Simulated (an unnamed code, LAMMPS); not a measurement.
# How settings change the result for amorphous polyacrylonitrile (as short chains C35N11H39) at 300 K (170 atoms), part 2 of 2

Aim: see how far forces, energy, pressure and gap of amorphous polyacrylonitrile (as short chains C35N11H39) at 300 K (170 atoms) move when the settings change, and what each change costs. A setting counts as converged where the r.m.s. difference of forces stays under 1 % of the r.m.s. force.

unnamed code; Kohn-Sham DFT, PBE+D3(BJ), PAW (set soft_2), plane waves.

The cell: 70 C, 22 N and 78 H. The network of contacts between molecules at the start is that of the classical potential that made the cell. The density was typed from a rule of thumb and may lie off the real one at this temperature. Only the Γ point is sampled, in a cell whose shortest periodic width is 12 Å.

So far, gap on the k-mesh (eV): step 9 (what the reference run shows) 5.21.

## Step 10: Local order

These statistics describe the geometry on which the runs were made.

Density 1.17 g/cm³, 10.25 Å³ an atom.

Pair distribution functions g(r), in bins of 0.2 Å:

```csv
r (Å),total,H-H,H-C,H-N,C-C,C-N,N-N
1.00,1.91,0.00,5.05,0.00,0.00,0.00,0.00
1.20,2.02,0.00,3.30,0.00,0.00,7.25,0.00
1.40,0.72,0.00,0.00,0.00,4.25,0.00,0.00
1.60,0.83,0.50,0.00,0.00,4.25,0.00,0.00
1.80,0.43,2.05,0.00,0.00,0.00,0.00,0.00
2.00,0.62,0.39,1.42,0.00,0.00,0.00,0.00
2.20,1.50,1.21,3.21,0.24,0.05,0.00,0.00
2.40,1.04,1.70,0.51,0.96,2.19,0.00,0.00
2.60,1.54,1.67,1.46,1.56,1.71,1.45,0.00
2.80,0.93,0.76,1.43,1.45,0.26,0.11,0.00
3.00,1.01,1.36,0.90,1.65,0.81,0.40,0.32
3.20,0.93,0.76,0.84,1.89,0.70,0.91,0.82
3.40,1.21,0.85,1.14,1.65,0.45,2.77,1.96
3.60,0.84,0.79,0.62,1.02,0.43,2.04,1.78
3.80,0.83,0.97,0.64,0.87,0.70,1.34,1.18
4.00,0.79,0.53,0.75,0.76,0.91,1.35,0.53
4.20,0.85,0.69,0.88,0.66,0.99,1.07,0.80
4.40,0.95,1.00,0.73,1.40,1.00,1.11,0.44
4.60,1.04,1.15,1.03,0.97,0.91,1.10,1.36
4.80,0.94,1.02,0.90,1.05,0.85,0.96,1.12
5.00,0.97,0.88,1.00,1.08,0.96,0.95,0.80
5.20,1.00,1.10,0.96,0.99,1.11,0.82,0.74
5.40,1.07,1.20,1.06,0.94,1.17,0.83,1.09
5.60,1.02,0.99,1.03,1.11,0.99,0.98,1.01
5.80,0.98,0.85,1.07,0.82,1.03,0.99,0.76
```

Bonds by pair of elements; cutoffs follow the first minimum of g(r), held within bounds set by covalent radii, and pairs that aren't listed don't count as bonded:

```csv
pair A-B,cutoff (Å),bonds,mean length (Å),spread (Å),shortest (Å),B about A,A about B
H-C,1.34,78,1.09,0.031,1.01,1,1.11
C-C,1.85,68,1.51,0.045,1.41,1.94,1.94
C-N,1.62,22,1.16,0.013,1.14,0.314,1
```

How many atoms have how many bonded neighbours:

```csv
element,mean,1,2,4
C,3.37,0,22,48
H,1,78,0,0
N,1,22,0,0
```

Bond angles, per cent of each kind in bins of 5°:

```csv
angle (°),C-C-H,C-C-C,H-C-H,C-C-N
95–100,0.6,0.0,2.9,0.0
100–105,18.1,5.7,29.4,0.0
105–110,44.6,30.7,47.1,0.0
110–115,30.7,44.3,14.7,0.0
115–120,5.4,17.0,5.9,0.0
120–125,0.6,2.3,0.0,0.0
125–130,0.0,0.0,0.0,0.0
130–135,0.0,0.0,0.0,0.0
135–140,0.0,0.0,0.0,0.0
140–145,0.0,0.0,0.0,0.0
145–150,0.0,0.0,0.0,0.0
150–155,0.0,0.0,0.0,0.0
155–160,0.0,0.0,0.0,0.0
160–165,0.0,0.0,0.0,0.0
165–170,0.0,0.0,0.0,4.5
170–175,0.0,0.0,0.0,77.3
175–180,0.0,0.0,0.0,18.2
```

Bond angles (no mean is given where the spread exceeds 20°):

```csv
angle,count,mean (°),spread (°)
C-C-H,166,109,4
C-C-C,88,111,4.3
H-C-H,34,107,4
C-C-N,22,173,2.6
```

Bond length by coordination (bonds to H left out):

```csv
element,coordination,atoms,mean bond length (Å)
C,2,22,1.31
C,4,48,1.52
```

By these cutoffs 69 % of C atoms have 4, all H atoms have 1 and all N atoms have 1 bonded neighbour. The C-C-H angle averages 109° with a spread of 4°.

The surroundings of N114, one of the 22 N atoms, nearest first, numbered as they follow in the input and with coordinates relative to it.

```csv
atom,x,y,z,distance (Å),bonds,intrinsic-atomic-orbital charge (e),Fx,Fy,Fz (eV/Å)
N114,0.00,0.00,0.00,0.00,1,-0.23,-0.22,0.14,-0.79
C113,0.38,-0.68,0.85,1.15,2,0.13,1.02,-0.81,1.38
H69,0.16,-1.26,-2.13,2.48,1,0.21,-0.01,0.66,0.94
H132,-0.28,2.49,0.54,2.56,1,0.18,-0.85,-0.89,1.07
H152,-1.75,-1.84,0.51,2.59,1,0.19,0.61,-0.30,0.49
C112,0.68,-1.56,2.03,2.65,4,-0.17,1.77,0.27,-1.69
H134,0.29,2.48,-1.10,2.73,1,0.17,-0.24,-0.11,0.15
H133,1.45,2.41,0.15,2.82,1,0.18,1.37,-1.14,0.75
C86,0.51,2.81,-0.08,2.85,4,-0.52,-0.07,0.76,-1.81
```

The column of bonds counts only the pairs H-C within 1.34 Å, C-C within 1.85 Å, C-N within 1.62 Å; other neighbours, such as metal atoms beside each other in a compound, aren't counted, and periodic images can show an atom twice.

## Step 11: What came out

- free energy per atom: -160.2926 eV/atom
- pressure: 2.624 GPa
- r.m.s. force component: 0.9666 eV/Å
- gap (highest filled to lowest empty level): 5.208 eV
- wall time of the 5 DFT runs: 5.3 min

What this shows: Tightening the reference moves its forces by 0.55 % with a cutoff of 600 eV, within the tolerance. No finished run tests a denser k-mesh on its own, so convergence there is open. Of the other numerical variants, support functions high (0.68 %) stays within 1 % of the reference. Among the changes of functional, dispersion, potentials or spin set against this reference, functional HSE06+D3(BJ) moves the forces most, by 448 meV/Å r.m.s. (46 %). At 170 atoms the run with support functions high takes roughly 12 times the time of plane waves (whose run also made extra analyses, so the like-for-like ratio is larger), in 19 SCF cycles against 11. Differences between support functions and plane waves include what basis error the plane-wave run still has. The gap changes by +1.43 eV with HSE06 (besides, the parameters of the dispersion term change with the functional).

Between filled and empty levels lie 5.21 eV (at Γ alone); a semilocal functional tends to put such gaps too low. In a disordered cell it changes from sample to sample, and tail or defect levels can set it. With the cutoffs above, 69 % of C atoms have 4, all H atoms have 1 and all N atoms have 1 bonded neighbour.

**Limits.** The force components of 0.97 eV/Å r.m.s. reflect the temperature of the frame as well as the gap between the generating potential and DFT, above all in bond lengths inside molecules. The pressure of 2.6 GPa is that of one thermal frame, in which the classical model's bond lengths enter as well as the volume, without the kinetic term and with the strain of bonds inside molecules.

Measured cost of this study's runs, whether or not they are used above (H39C35N11, 170 atoms), on shared hosts:

| program | run | level | k-mesh | cutoff | hardware | wall time |
| --- | --- | --- | --- | --- | --- | --- |
| unnamed code | SCF and DOS | PBE+D3(BJ) | 1×1×1 | 420 eV | 8 threads of Intel Xeon Platinum 8488C (Sapphire Rapids) | 11 s |
| unnamed code | SCF and DOS | PBE+D3(BJ), high-accuracy support functions | 1×1×1 | 420 eV | 8 threads of Intel Xeon Platinum 8488C (Sapphire Rapids) | 2.2 min |
| unnamed code | SCF and DOS | RPBE+D3(BJ) | 1×1×1 | 420 eV | 8 threads of Intel Xeon Platinum 8488C (Sapphire Rapids) | 9.4 s |
| unnamed code | SCF and DOS | PBE+D3(BJ) | 1×1×1 | 600 eV | 8 threads of Intel Xeon Platinum 8488C (Sapphire Rapids) | 15 s |
| unnamed code | SCF and DOS | HSE06+D3(BJ) | 1×1×1 | 420 eV | 8 threads of Intel Xeon Platinum 8488C (Sapphire Rapids) | 2.5 min |

[Logs are printed without paths, hosts, clocks, repeated set-up lines and the standing remarks that a program may print on its own settings, such as how far it seeks lower states.]

[Hosts, paths, dates, database ids (printed as entryN), source tags and the programs' standing remarks are cut or masked in the printed files.]
